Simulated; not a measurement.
# Calculated records

## How settings change the result for Cu/Pt superlattice along [001] (72 atoms)

The cell holds 72 atoms: 54 Cu and 18 Pt. Its edges and angles: a = 8.324 Å, b = 8.324 Å, c = 13.130 Å, α = 90.0°, β = 90.0°, γ = 90.0°. It derives from Cu and Pt. fcc lattice with in-plane constant 3.924 A; 3 periods of Cu and 1 of Pt along [001], 3 x 3 in-plane cells; the two parts stretched along z by 0.8705 and 1.0; minimised with a classical potential (cell length normal to the plane free). Regions: Cu, 54 atoms (54 Cu); Pt, 18 atoms (18 Pt). The structure's axis is c.

| Property | Result |
| --- | --- |
| method | Kohn-Sham DFT, PBE, PAW (set soft_2), plane waves (and 3 further levels or steps) |
| program | unnamed code |
| settings of one run | cutoff 420 eV, 2×2×2 k-mesh, cold occupations, smearing width 0.15 eV, threads 4, repeats 1×1×1, PAW set soft 2 |
| cost | 5 runs, 23 min in all on 4 threads of Arm Neoverse V2, shared host (the runs of this entry) |
| notes | The program’s warnings: slots ram shed and structure snapped to symmetry. At 72 atoms the run with support functions medium takes roughly 1.3 times the time of plane waves (whose run also made extra analyses, so the like-for-like ratio is larger), in 15 SCF cycles against 12. 30 levels are partly filled, by over 2 % (on the run’s k-points), as in a metal. The host structure and its lattice constant were typed by rule, without a check against the phase diagram. Spin–orbit coupling is left out, which matters for the levels of the heavy elements. |
| free energy per atom | -8099.6677 eV/atom |
| density | 12.67 g/cm³ |
| pressure | 4.023 GPa |
| r.m.s. force component | 0.1088 eV/Å |
| wall time of the 5 DFT runs | 23 min |

No finished run tests a higher cutoff or a denser k-mesh on its own, so convergence there is open, and in a cell without a clear gap sampling can be the largest error. Of the numerical variants, support functions medium (1.4 %) and Γ point alone (192 %) lie over 1 %. Among the changes of functional, dispersion, potentials or spin set against this reference, functional BLYP moves the forces most, by 63 meV/Å r.m.s. (58 %).

[Hosts, paths, dates, database ids (printed as entryN), source tags and the programs' standing remarks are cut or masked in the printed files.]
